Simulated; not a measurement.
# 1T-NbTe2 monolayer in a perpendicular field, part 2 of 2

Aim: how the 1T-NbTe2 monolayer screens a field along its normal, and what the field does to its bands. A positive field points along +c.

Plane-wave DFT, PBE-D3(BJ), built-in PAW (set soft_1); PAW set soft_1.

So far. Step 2 (Relaxation): The lattice constant a goes from 4.108 to 3.594 Å.

## 3. Atoms held, field 0

A sawtooth potential applies the field, turning back in the middle of the vacuum. With the dipole correction the typed value is the field outside the slab. The induced dipole is small, so the SCF threshold is tight.

The cell differs from the one that the last finished run ended in (c 37.554 → 21.756 Å).

File input.yaml:

```yaml
crystal:
  lattice:
    - [3.5936902448, 0.0, 0.0]
    - [-1.7968451224, 3.1122270453, 0.0]
    - [0.0, 0.0, 21.7555849874]
  atoms:
    - { symbol: Te, position: [0.6666666667, 0.3333333333, 0.4136868765] }
    - { symbol: Nb, position: [0.0, 0.0, 0.5] }
    - { symbol: Te, position: [0.3333333333, 0.6666666667, 0.5863131235] }
kpoints:
  mp_grid: { grid: [12, 12, 1] }
  band_path:
    path: [[0, 0, 0], [0.5, 0, 0], [0.33333333, 0.33333333, 0], [0, 0, 0]]
    npoints: 16
hamiltonian:
  xc: pbe
  dispersion: d3bj
  pseudopotentials: { kind: paw, paw: { folder: soft_1 } }
scf:
  occupations: { method: fermi_dirac, width: 0.02585 }
  convergence: { dr2_threshold: 1.0e-10 }
efield:
  axis: 3
  dipole_correction: true
  ramp_position: 0.97
  ramp_width: 0.06
  amplitude: 0
output:
  dos: { projected: true, e_range: [-6, 5] }
  write_potential: true
  write_density: true
  volumetric_format: npy
  elf: true
```

Started as:

```
dft run input.yaml --threads 2 --pin off --max-ram 3072MiB --backend cpu --events-out ev --progress --plain --runs-dir out
```

Numbers of over 12 decimals in the logs are rounded to 6 here.

What it wrote:

```text
[...]
Crystal: 3 atoms, lattice volume = 243.323 Å³
Basis set: ecut = 420 eV, 4693 PW (Γ)
Bands: 27, of which v1, the nominal top of the filled ones, is band 23 counted from 1 (22 counted from 0)
Symmetry: 6 space group operations
k-points: 19 of 144 (time reversal used)
[...]
SCF iter   1: F=—  HF=-18515.594805 eV  |F-HF|=—  |Δ(HF+E_count)|=         —  Δρ=2.71e-2  dr2=2.86e0  ethr=3.10e-3  p=0.000 e·Å  D=8.20e-14 V/Å  ΔV_dip=-0.00 eV  dr2_dipole=6.23e-9  V_vac-E_F(+/−)=5.27/5.27 eV  ⟨swp⟩=10.5  Hψ=2853  notcnv=0
efield: sawtooth ramp at fractional position 0.9700 (set: `efield.ramp_position`, or a place that a band, a saddle search or an elastic batch's reference lends), width 0.0600; the density the first Hamiltonian is built on has a dipole p = 0.000 e·Å; the dipole correction subtracts the counter field D = 8.20e-14 V/Å, which shifts the + side's vacuum level by -0.00 eV against the − side's; the planar-averaged density in the ramp window peaks in size at 1.0e-6 e/Å³
[...]
SCF iter   2: F=—  HF=-18514.867323 eV  |F-HF|=—  |Δ(HF+E_count)|=   7.27e-1  Δρ=1.32e-2  dr2=4.30e-1  ethr=3.10e-3  p=-0.000 e·Å  D=-6.42e-5 V/Å  ΔV_dip=0.00 eV  dr2_dipole=1.02e-7  V_vac-E_F(+/−)=4.81/4.80 eV  ⟨swp⟩=3.0  Hψ=1257  notcnv=0  defer=2
[...]
SCF iter  10: F=-18514.843442 eV  HF=-18514.843442 eV  |F-HF|=7.64e-11  |Δ(HF+E_count)|=   1.99e-9  Δρ=1.22e-7  dr2=3.36e-11  ethr=1.00e-12  p=-0.000 e·Å  D=-3.35e-8 V/Å  ΔV_dip=0.00 eV  dr2_dipole=8.81e-14  V_vac-E_F(+/−)=4.63/4.63 eV  ⟨swp⟩=5.1  Hψ=1570  notcnv=0
SCF 1 converged in 10 iterations: F = -18514.843442 eV  dr2 = 3.36e-11
[...]
NSCF: frozen V_eff on 49 k-points
efield: sawtooth ramp at fractional position 0.9700 (kept from the solve that this one continues, or follows in the run), width 0.0600; the density the first Hamiltonian is built on has a dipole p = -0.000 e·Å; the dipole correction subtracts the counter field D = -3.35e-8 V/Å, which shifts the + side's vacuum level by +0.00 eV against the − side's; the planar-averaged density in the ramp window peaks in size at 9.2e-7 e/Å³
WARN: The output density's exchange-correlation potential varies sharply where the density is thin. Do not read a vacuum level from v_tot or v_xc, or from such a field of the output density. On a cell that repeats whose density bears no net charge and no dipole along the vacuum's axis use v_es (v_loc + v_h of the components); under efield.dipole_correction with no amplitude use v_es + v_field, which holds any externa [...]
SCF converged after 10 iterations
Free energy (F): -18514.843442 eV
[...]
Internal energy: -18514.834721 eV  (E = F + TS)
E sigma→0 (E₀):  -18514.839081 eV
Entropy (-TS):   -0.008721 eV (-2.907 meV/atom)
Fermi energy:    0.717789 eV
Dipole field:    D = 0.000000 V/Å  (p = 0.000000 e·Å, saw-weighted, corrected)
Work function:   Φ+ = 4.6340 eV   Φ− = 4.6340 eV
Levels:          The Fermi level and band energies are counted from a zero that moves with the ramp; work functions are not
[...]
--- Band table (eV; the first three rows and the last of 19) ---
  k-point 0: bands = [... 19 lower, -1.0208, 0.4352, 1.0016, 1.0016, 2.1952, 2.1952, 4.6738, 4.7078]
  k-point 1: bands = [... 19 lower, -0.8014, 0.3333, 0.6991, 0.7731, 2.0238, 2.3574, 4.1415, 4.5855]
  k-point 2: bands = [... 19 lower, -0.8802, -0.4572, 0.4136, 0.5109, 1.8962, 2.5299, 3.4389, 4.4014]
  k-point 18: bands = [... 19 lower, -2.2918, -1.7871, -1.7871, 1.8286, 1.8286, 2.3400, 4.0163, 4.0163]
```

The job ended after 13 s (2 threads of Arm Neoverse V1, shared host; peak memory 0.51 GiB; 26 s of CPU time).

Reading the cycles: dr2 is the Hartree energy of the density residual (eV), the measure of convergence; HF is the Harris–Foulkes estimate of the energy, which meets the free energy F at convergence.

This step gave:

| Item | Value |
| --- | --- |
| energy at zero smearing | -18514.8391 eV |
| work function, upper face | 4.634 eV |
| dipole along the normal | 4.42e-7 e·Å |

Running mean over a fixed 2.8 Å (it still follows the layers) of the planar mean; the ramp of the sawtooth is left out. Electron's electrostatic potential energy less the Fermi level against z:

```csv
z (Å),electron's electrostatic potential energy less the Fermi level (eV)
2.90,4.63
3.34,4.63
3.77,4.63
4.21,4.63
4.64,4.63
5.08,4.63
5.51,4.61
5.95,4.56
6.38,4.38
6.82,3.76
7.25,2.20
7.69,0.486
8.12,-1.30
8.56,-2.90
8.99,-4.43
9.43,-6.60
9.86,-8.11
10.30,-8.31
10.73,-8.08
11.02,-8.08
11.46,-8.31
11.89,-8.11
12.33,-6.60
12.76,-4.43
13.20,-2.90
13.63,-1.30
14.07,0.486
14.50,2.20
14.94,3.76
15.37,4.38
15.81,4.56
16.24,4.61
16.68,4.63
17.11,4.63
17.55,4.63
17.98,4.63
18.42,4.63
18.85,4.63
```

The density of states has structure finer than the step of the table below, so its rows give means over 0.2 eV, whole bins alone (the curve runs from -6 to 1.99 eV). Peaks (eV: height): -4.15: 10.2, -3.16: 8.55, -1.89: 6.19, -1.70: 9.75, 1.20: 9.46, 1.31: 7.12, 1.80: 6.73.

The density of states by energy, zero at the Fermi level; means over each step:

```csv
energy (eV),density of states (states/eV a cell)
-5.6,0
-5.4,0.384
-5.2,0.844
-5.0,0.866
-4.8,1.52
-4.6,1.76
-4.4,1.94
-4.2,4.99
-4.0,3.08
-3.8,1.49
-3.6,1.19
-3.4,1.74
-3.2,4.59
-3.0,3.66
-2.8,1.90
-2.6,3.17
-2.4,3.13
-2.2,3.46
-2.0,4.01
-1.8,4.17
-1.6,4.00
-1.4,2.45
-1.2,1.65
-1.0,1.41
-0.8,0.951
-0.6,0.882
-0.4,1.68
-0.2,2.79
0.0,2.86
0.2,1.59
0.4,1.09
0.6,0.844
0.8,0.635
1.0,1.80
1.2,4.13
1.4,2.19
1.6,2.69
1.8,3.68
```

Projected DOS per atom over height of the atomic layer and energy from the Fermi level. Layers: Te Nb Te from below.

Ten even steps from '0' (0.00 states/eV) to '9' (2.45 states/eV), each cell a mean:
```
191
151
262
010
020
161
131
010
121
333
555
444
343
333
444
111
535
424
222
111
000
000
```
Columns: height of the atomic layer (Å) from 9 to 12.8; rows upwards: energy from the Fermi level (eV) from -5.96 to 1.96.

The electronic bands at the labelled points (eV, zero at the Fermi level):

```csv
point,band 19,band 20,band 21,band 22,band 23,band 24,band 25,band 26
Γ,-1.74,-1.74,-0.28,0.28,0.28,1.48,1.48,3.96
halfway,-2.81,-1.72,-1.48,-0.48,-0.46,1.22,1.80,2.70
M,-3.19,-2.17,-1.91,-1.01,-0.34,1.85,2.18,3.71
halfway,-3.01,-2.72,-2.39,-1.98,0.23,1.75,2.04,2.71
K,-4.14,-3.01,-2.50,-2.50,1.11,1.11,1.62,3.30
halfway,-3.14,-2.14,-1.77,-1.13,0.22,0.93,1.81,2.57
Γ,-1.74,-1.74,-0.28,0.28,0.28,1.48,1.48,3.96
```

Valence density in the ca plane at fractional y = 0.000, with atoms of Nb within 0.2 Å of it. It is the smooth field of the valence electrons, not physical close to the nuclei.

Ten steps, logarithmic in the rise over the least value, from '0' (0.0 e/Å³) to '9' (4.9 e/Å³), each cell a mean:
```
00000000000000000112235899974322100000000000
00000000000000001123334688754332210000000000
00000000000000001234444444444443321000000000
00000000000000001344444333334444321000000000
00000000000000012344544333334454321000000000
00000000000000001234444333334444321000000000
00000000000000001223344566544433210000000000
00000000000000000122334799864332110000000000
00000000000000000112235899974322100000000000
```
Columns run along c (16.0 Å, from fractional 0.09 to 0.82 of the cell), rows up along a (3.6 Å). Atoms in or near the plane, at fractional coordinates: Nb at (0.50, 0.00).

Electrostatic potential energy in the ca plane at fractional y = 0.000, with atoms of Nb within 0.2 Å of it. With pseudopotentials it is smooth inside the atoms' cores, unlike the true potential.

Ten even steps from '0' (-39 eV) to '9' (5 eV), each cell a mean:
```
99999999999999999999986000027999999999999999
99999999999999999999987410268999999999999999
99999999999999999988888876788888999999999999
99999999999999999987678988988767899999999999
99999999999999999876678999998667899999999999
99999999999999999987788888888777899999999999
99999999999999999998888643578888999999999999
99999999999999999999987200048999999999999999
99999999999999999999985000017999999999999999
```
Columns run along c (16.0 Å, from fractional 0.09 to 0.82 of the cell; values clipped at the 3rd and 97th percentile), rows up along a (3.6 Å). Atoms in or near the plane, at fractional coordinates: Nb at (0.50, 0.00).

ELF in the ca plane at fractional y = 0.000, with atoms of Nb within 0.2 Å of it. It is the smooth field of the valence electrons, not physical close to the nuclei.

Ten even steps from '0' (0.00) to '9' (0.72), each cell a mean:
```
00000000000000000012323887962332100000000000
00000000000000001245653589734665321000000000
00000000000000135777886322247877764200000000
00000000000001358987778533478778997420000000
00000000000001369987678644578777998520000000
00000000000000247887787422258878886310000000
00000000000000013567774356435776642100000000
00000000000000000123433799953443210000000000
00000000000000000012223963872221000000000000
```
Columns run along c (16.0 Å, from fractional 0.09 to 0.82 of the cell), rows up along a (3.6 Å). Atoms in or near the plane, at fractional coordinates: Nb at (0.50, 0.00).

The work function of the upper face is 4.63 eV.

## 4. Atoms held, field 0.1 V/Å

input.yaml, as its differences from that of step 3:

```diff
@@ -24,7 +24,6 @@
   dipole_correction: true
-  ramp_position: 0.97
-  ramp_width: 0.06
-  amplitude: 0
+  ramp_position: 0.9577
+  ramp_width: 0.0846
+  amplitude: 0.1
 output:
-  dos: { projected: true, e_range: [-6, 5] }
   write_potential: true
@@ -32,2 +31 @@
   volumetric_format: npy
-  elf: true
```

What it wrote:

```text
[...]
Crystal: 3 atoms, lattice volume = 243.323 Å³
Basis set: ecut = 420 eV, 4693 PW (Γ)
Bands: 27, of which v1, the nominal top of the filled ones, is band 23 counted from 1 (22 counted from 0)
Symmetry: 6 space group operations
k-points: 19 of 144 (time reversal used)
[...]
--- Band table (eV; the first three rows and the last of 19) ---
  k-point 0: bands = [... 19 lower, -1.0214, 0.4346, 1.0010, 1.0010, 2.1946, 2.1946, 4.5283, 4.7072]
  k-point 1: bands = [... 19 lower, -0.8022, 0.3327, 0.6985, 0.7725, 2.0230, 2.3568, 4.1387, 4.5848]
  k-point 2: bands = [... 19 lower, -0.8809, -0.4579, 0.4130, 0.5103, 1.8954, 2.5292, 3.4375, 4.4007]
  k-point 18: bands = [... 19 lower, -2.2924, -1.7991, -1.7764, 1.8252, 1.8308, 2.3394, 4.0156, 4.0156]
[key lines of the parts left out:]
SCF converged after 11 iterations
Free energy (F): -18514.845431 eV
Fermi energy:    0.717154 eV
Dipole field:    D = 0.029586 V/Å  (p = 0.039784 e·Å, saw-weighted, corrected)
```

It took 13 s on 2 threads; peak memory 0.46 GiB.

The dipole is 0.0398 e·Å.

## 5. Single point, field -0.1 V/Å

input.yaml, as its differences from that of step 4:

```diff
@@ -26,3 +26,3 @@
   ramp_width: 0.0846
-  amplitude: 0.1
+  amplitude: -0.1
 output:
```

What it wrote:

```text
[...]
Crystal: 3 atoms, lattice volume = 243.323 Å³
Basis set: ecut = 420 eV, 4693 PW (Γ)
Bands: 27, of which v1, the nominal top of the filled ones, is band 23 counted from 1 (22 counted from 0)
Symmetry: 6 space group operations
k-points: 19 of 144 (time reversal used)
[...]
--- Band table (eV; the first three rows and the last of 19) ---
  k-point 0: bands = [... 19 lower, -1.0214, 0.4346, 1.0010, 1.0010, 2.1946, 2.1946, 4.5283, 4.7072]
  k-point 1: bands = [... 19 lower, -0.8022, 0.3327, 0.6985, 0.7725, 2.0230, 2.3568, 4.1387, 4.5848]
  k-point 2: bands = [... 19 lower, -0.8809, -0.4579, 0.4130, 0.5103, 1.8954, 2.5292, 3.4375, 4.4007]
  k-point 18: bands = [... 19 lower, -2.2924, -1.7991, -1.7764, 1.8252, 1.8308, 2.3394, 4.0156, 4.0156]
[key lines of the parts left out:]
SCF converged after 11 iterations
Free energy (F): -18514.845431 eV
Fermi energy:    0.717154 eV
Dipole field:    D = -0.029586 V/Å  (p = -0.039783 e·Å, saw-weighted, corrected)
```

Wall time 13 s (2 threads); peak memory 0.46 GiB; 26 s of CPU time.

The dipole is -0.0398 e·Å.

## 6. Response, atoms held

This step: plane-wave DFT, PBE-D3(BJ), built-in PAW (set soft_1); response to a field along the normal, atoms held; PAW set soft_1.

The dipoles give the slope, and the difference of two potentials shows where the field is screened.

This step gave:

- equivalent conductor thickness p/(ε₀AE): 6.437 Å
- distance between the outer atoms: 3.756 Å

Table of dipole of the cell by applied field:

```csv
applied field (V/Å),dipole of the cell (e·Å)
-0.1000,-0.0398
0.0000,4.4e-7
0.1000,0.0398
```

Local field over the applied field, running mean. From the potentials at -0.1 and 0.1 V/Å; running mean over 2.5 Å. The local field over applied field by z:

```csv
z (Å),local field over applied field
4.06,0.998
4.50,0.996
4.79,0.993
5.22,0.984
5.51,0.973
5.95,0.940
6.24,0.902
6.67,0.811
6.96,0.727
7.40,0.583
7.69,0.482
8.12,0.332
8.41,0.240
8.85,0.127
9.28,0.0631
9.57,0.0460
10.01,0.0368
10.30,0.0343
10.73,0.0316
11.02,0.0316
11.46,0.0343
11.75,0.0368
12.18,0.0460
12.47,0.0631
12.91,0.127
13.34,0.240
13.63,0.332
14.07,0.482
14.36,0.583
14.79,0.727
15.08,0.811
15.52,0.902
15.81,0.940
16.24,0.973
16.53,0.984
16.97,0.993
17.26,0.996
17.69,0.998
```

Electrons, planar mean, per unit field. Induced electron density against z:

```csv
z (Å),induced electron density (e/Å³ per V/Å)
4.5,1.8e-5
5.0,4.9e-5
5.5,1.3e-4
6.0,3.3e-4
6.5,8.0e-4
7.0,0.00176
7.5,0.00308
8.0,0.00298
8.5,9.4e-4
9.0,8.1e-4
9.5,3.0e-4
10.0,-4.6e-4
10.5,-4.9e-4
11.0,2.0e-4
11.5,6.4e-4
12.0,-6.6e-5
12.5,-4.2e-4
13.0,-8.6e-4
13.5,-0.00179
14.0,-0.00338
14.5,-0.00245
15.0,-0.00121
15.5,-5.2e-4
16.0,-2.1e-4
16.5,-8.1e-5
17.0,-3.0e-5
17.5,-1.1e-5
```

By hand: between -0.1 and 0.1 V/Å the dipole changes by 0.07957 e·Å, a slope of 0.3978 e·Å²/V. A perfect conductor of thickness t has p = ε₀AEt, so t = 180.95 × 0.3978 / 11.184 = 6.44 Å (e/ε₀ = 180.95 V·Å, A in Å²).

The induced dipole is that of a conductor 6.44 Å thick.

## 7. Results

| Quantity | Value |
| --- | --- |
| gap without field | none |
| work function, upper face | 4.63 eV |
| equivalent conductor thickness, atoms held | 6.44 Å |

The induced dipole equals that of a perfect conductor 6.44 Å thick, while the outer atoms lie 3.76 Å apart. There is no gap over 0.03 eV, with or without the field. The first relaxation ran with spin and lost its moment, and the later runs have none; other magnetic states were not tried. Spin-orbit coupling is left out, which matters for the bands of elements this heavy.

[Logs are printed without paths, hosts, clocks, repeated set-up lines and the standing remarks that a program may print on its own settings, such as how far it seeks lower states.]

[Hosts, paths, dates, database ids (printed as entryN), source tags and the programs' standing remarks are cut or masked in the printed files.]

[Maps of the electrostatic potential energy from the program leave out the sawtooth potential of an applied field or a dipole correction, so their vacuum need not be flat; planar profiles and work functions include it.]
